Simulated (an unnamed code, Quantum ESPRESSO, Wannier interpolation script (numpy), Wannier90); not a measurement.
# free-standing square Ni monolayer, spacing 2.976 A: anisotropy of the anomalous Hall effect, part 2 of 2

The moments of free-standing square Ni monolayer, spacing 2.976 A are set along different axes. Does the Hall vector follow them, and does its size change?

unnamed code; PBE, plane waves, spinors with spin–orbit coupling; Wannier interpolation.

So far. Step 4 (Berry-phase sums): On the meshes from coarse to fine the spin Hall component z:xy at 300 K reads 0.407, 0.409 and 0.409 (hbar/e) e²/h. The last step changes it by under 1 %, so at the Fermi energy the sum has settled for this model. Step 5 (SCF on spinors, the unnamed code): The run ends ferromagnetic, in the typed pattern.

## Step 6: Overlaps and projections

Level of this step: PBE plane-wave DFT on spinors with spin-orbit coupling, norm-conserving fully relativistic potentials; Wannier functions (unnamed code).

The Wannier step is made anew for this run.

Trial orbitals: Ni 4s, Ni 4p and Ni 3d (18 spinor functions). The windows are counted from the Fermi energy of the run before: outer to 38.0 eV above it, frozen to 3.0 eV.

Contents of input.yaml:

```yaml
crystal:
  lattice:
    - [2.976, 0.0, 0.0]
    - [0.0, 2.976, 0.0]
    - [0.0, 0.0, 14.0]
  atoms:
    - { symbol: Ni, position: [0.0, 0.0, 0.5], spin: 1.0, spin_axis: [1.0, 0.0, 0.0] }
kpoints:
  mp_grid: { grid: [7, 7, 1] }
scf:
  occupations: { method: fermi_dirac, width: 0.05 }
  n_extra_bands: 10
  max_iter: 120
hamiltonian:
  xc: pbe
  pseudopotentials: { kind: nc_fr }
magnetization:
  noncollinear: true
  spin_orbit: true
basis:
  ecutwfc: 1070.0
checkpoint:
  read: ck
  post_process_only: true
output:
  wannier:
    kmesh: [5, 5, 1]
    projections:
      - { species: Ni, l: s, shell: 4 }
      - { species: Ni, l: p, shell: 4 }
      - { species: Ni, l: d, shell: 3 }
    seedname: w
    disentanglement:
      window: [-6.1, 35.31]
      frozen_window: [-6.1, 0.31]
      conv_tol: 1.0e-07
      mix: 1.0
    minimise: true
    conv_tol: 1.0e-05
    max_iter: 1500
    write_tb: true
    ahc: { kmesh: [15, 15, 1], sigma_tolerance_s_per_cm: 10.0 }
```

Run with:

```
$ dft run input.yaml --threads 2 --pin off --max-ram 6144MiB --backend cpu --events-out ev --progress --plain --runs-dir out
```

Numbers of over 12 decimals in the logs are rounded to 6 here.

Output:

```text
[...]
Ni: the file doesn't list 4p, so it is added from the neutral free atom
[...]
Crystal: 1 atoms, lattice volume = 123.992 Å³
Basis set: ecut = 1070 eV, 9787 PW (Γ)
Bands: 28, of which v1, the nominal top of the filled ones, is band 18 counted from 1 (17 counted from 0)
Symmetry: 4 space group operations + 4 with time reversal
[...]
k-points: 16 of 49
[...]
k-point 0: bands = [... 14 lower, -3.7518, -3.6135, -3.2409, -2.5947, -2.5441, -2.4996, -0.8007, -0.8004, ... 6 higher]
  k-point 1: bands = [... 14 lower, -3.7304, -3.6220, -3.2001, -2.7168, -2.6408, -2.5093, -0.3861, -0.3439, ... 6 higher]
  k-point 2: bands = [... 14 lower, -3.6265, -3.3467, -3.1281, -2.9636, -2.7721, -2.4995, 0.7413, 0.8074, ... 6 higher]
  k-point 15: bands = [... 14 lower, -3.0475, -2.9675, -2.8621, -2.5215, 0.6274, 0.7324, 2.4672, 2.5206, ... 6 higher]
[...]
[key lines of the parts left out:]
Magnetization: |M| = 0.9748 μB,  M = (+0.9748, -0.0000, -0.0000) μB
Free energy (F): -4562.274517 eV
Fermi energy:    -2.687007 eV
```

It took 7.1 min on 2 threads of Arm Neoverse V2, shared host; peak memory 2.4 GiB.

This step gave:

| Quantity | Value |
| --- | --- |
| gauge-invariant spread | 14.34 Å² |
| total spread | 19.79 Å² |
| line searches of the spread | 55 |
| subspace iterations | 81 |
| mean miss of frozen states between mesh points | 0.02403 eV |

The run warns that some states missed the solver's threshold; the test on the path below shows whether that reached the model.

## Step 7: Sums over the zone

The script again builds its own model from the overlaps and sums it.

Contents of berry.in:

```
seed = w
model = projections
fermi_energy = -2.68701
temperature = 300
threads = 2
electrons = 10
moments = 0.959 0.000 -0.000
meshes = 55 55 1  115 115 1  175 175 1
reduce_mesh = true
outer_window = -6.1 35.07
frozen_window = -6.1 0.31
subspace_iterations = 15
spread_steps = 150
start = atomic
broadening = 0.2
plane = -0.5 -0.5 -0.0  1 0 0  0 1 0
plane_points = 61
node_window = 0.2
node_mesh = 14
tight_binding_limit = true
bands_file = bands.tsv
path = 0 0 0  0 0.5 0  0.5 0.5 0  0 0 0
check_window = 1.5
```

Run with:

```
$ python berry.py berry.in
```

Output:

```text
Wannier interpolation of Berry-phase quantities

 bands 148, functions 18, k-points 25 (5 5 1), neighbours 6
 states in the outer window: 114 to 139; frozen: 12 to 14
 subspace: Omega_I = 13.3216 A^2 after 15 iterations; least singular value of the projections 2.15e-01; spread descent 26 steps; share on the trial orbitals 0.9628
 total spread 21.6754 A^2
   n      centre (A)                     spread (A^2)
   1    0.0000    0.0000    7.0000     1.9706
   2    0.0000    0.0000    7.0000     1.9706
   3    0.0000    0.0000    7.0000     2.8519
   4    0.0000    0.0000    7.0000     2.8519
   5    0.0000    0.0000    7.0000     1.8208
   6    0.0000    0.0000    7.0000     1.8208
[...]
sums are averaged over 8 operations of the point group (4 with time reversal)
 Fermi level of the model for 10 electrons at 300 K: -2.6943 eV (-7 meV from the typed one)

 bands on the path within 1.5 eV of the Fermi level: miss against the run's own, r.m.s. 15.4 meV, largest 203 meV (781 levels)
 model ready after 4 s

 anomalous Hall conductivity at the Fermi level (S/cm)
   mesh            T = 0: yz          zx          xy    |  T: yz          zx          xy       seconds   points summed
   55   55    1          2.3         0.0         0.0  |         2.4         0.0         0.0       0.8      3025
  115  115    1          2.3         0.0         0.0  |         2.4         0.0         0.0       1.0      3600
  175  175    1          2.4         0.0         0.0  |         2.4         0.0         0.0       2.1      8100
 mesh 55 55 1: spin Hall z:xy x:yz y:zx     201.6       2.9      -2.0; orbital     166.6     -61.7    -215.8; Nernst   0.000   0.000   0.000
 mesh 115 115 1: spin Hall z:xy x:yz y:zx     200.9       2.9      -2.0; orbital     164.3     -61.6    -215.8; Nernst   0.001   0.000   0.000
 mesh 175 175 1: spin Hall z:xy x:yz y:zx     199.5       2.9      -1.9; orbital     162.5     -61.6    -215.8; Nernst   0.000   0.000   0.000
 without the off-diagonal position elements, mesh 115 115 1, at T:         0.0         0.0         0.0
 largest part removed by the averaging on the shifted mesh 55 55 1 (noise of model and mesh): ahc 0, shc 2, ohc 1

 at the Fermi level, T = 300 K: states below 10.000, density of states 4.543 /eV a cell
[...]
plasma energies xx yy zz (eV):    2.876    2.873    0.000
 spin moment of the model (muB):    1.021    0.000    0.000
 orbital moment about the atoms (muB):   0.3528   0.0000   0.0000
 spin Hall conductivity ((hbar/e) S/cm); rows current, columns field
   x         0.0        0.0        0.0
             0.0        0.0        2.9
             0.0       -3.7        0.0
   y         0.0        0.0       -0.8
             0.0        0.0        0.0
            -1.9        0.0        0.0
   z         0.0      199.5        0.0
           155.0        0.0        0.0
             0.0        0.0        0.0
 orbital (atom-centred) Hall conductivity ((hbar/e) S/cm); rows current, columns field
   x         0.0        0.0        0.0
             0.0        0.0      -61.6
             0.0      211.7        0.0
   y         0.0        0.0       63.3
             0.0        0.0        0.0
          -215.8        0.0        0.0
   z         0.0      162.5        0.0
          -148.9        0.0        0.0
             0.0        0.0        0.0
[...]
curvature map on 61 x 61 points: largest |Omega| x y z (A^2)        0.5        0.6        0.0

 touching points of neighbouring bands within 0.2 eV: 12 found (0 s; the search isn't exhaustive)
    k (fractional)              lower band  E-EF (eV)  Chern number
   0.0834   0.0000   0.0000       11       0.153 line or unresolved
   0.0000   0.0912   0.0000       10       0.082 line or unresolved
   0.2915   0.5000   0.0000        9      -0.127 line or unresolved
  -0.0834   0.0000   0.0000       11       0.153 line or unresolved
   0.0000  -0.0912   0.0000       10       0.082 line or unresolved
  -0.4467   0.3074   0.0000        9      -0.130 line or unresolved
   0.4083   0.0000   0.0000       10       0.192 line or unresolved
  -0.4083   0.0000   0.0000       10       0.192 line or unresolved
   0.3654   0.0000   0.0000       10      -0.132 line or unresolved
  -0.2915  -0.5000   0.0000        9      -0.127 line or unresolved
   0.0000   0.3640   0.0000       10      -0.142 line or unresolved
  -0.4467  -0.3074   0.0000        9      -0.130 line or unresolved

 done after 9 s
```

It took 9.5 s on 2 threads; peak memory 0.29 GiB.

The model follows the run's bands within 1.5 eV of the Fermi energy to 15 meV r.m.s. and 203 meV at worst, inside the 50 and 400 meV that were set as limits.

The magnetic point group allows no Hall current in the plane, so the Hall and Nernst sums vanish at every filling.

## Step 8: Trends

```tsv
run	Hall conductance, xy (e²/h)	miss along the path near the Fermi energy, r.m.s. (eV)	core-minutes
spin along (0.00, 0.00, 1.00)	1.22	0.0154	-
spin along (1.00, 0.00, 0.00)	0	0.0154	17
```

## Step 9: Outcome

| Quantity | Value |
| --- | --- |
| Hall conductance, xy, spin along (0.00, 0.00, 1.00) | 1.22 e²/h, in doubt |
| Hall conductance, xy, spin along (1.00, 0.00, 0.00) | 0 e²/h |

In words: The sheet's Hall conductance is 1.22 e²/h with the spin along the normal and 0 e²/h with it in the plane, where the symmetry of this direction forbids it at every filling. In doubt for spin along (0.00, 0.00, 1.00): the Hall value (on a common mesh the model from a second program gives 1.76 against 1.22 for one component) and the spin Hall value (on a common mesh the model from a second program gives 0.768 against 0.409 for one component). The free energy is lowest for spin along (1.00, 0.00, 0.00), by 1.2 meV a cell; on these meshes that difference is a rough guide at best. Only the intrinsic part is computed; wherever there are carriers, scattering adds side-jump and skew parts of either sign. The typed magnetic state was kept; it was not shown to be the lowest, and a real sample may order otherwise. The atoms were not relaxed.

[Logs and program files are shortened in this print: banners, set-up blocks, solver, clock and traceback lines can be left out without a mark of their own.]

[Logs are printed without paths, hosts, clocks, repeated set-up lines and the standing remarks that a program may print on its own settings, such as how far it seeks lower states.]

[Hosts, paths, dates, database ids (printed as entryN), source tags and the programs' standing remarks are cut or masked in the printed files.]

[Where a cell is said to come from a database of computed structures, the database is the Materials Project.]

[Lattice constants of own cells that a recipe calls measured were typed without a cited source.]

[This study's Quantum ESPRESSO runs used version 7.5.]
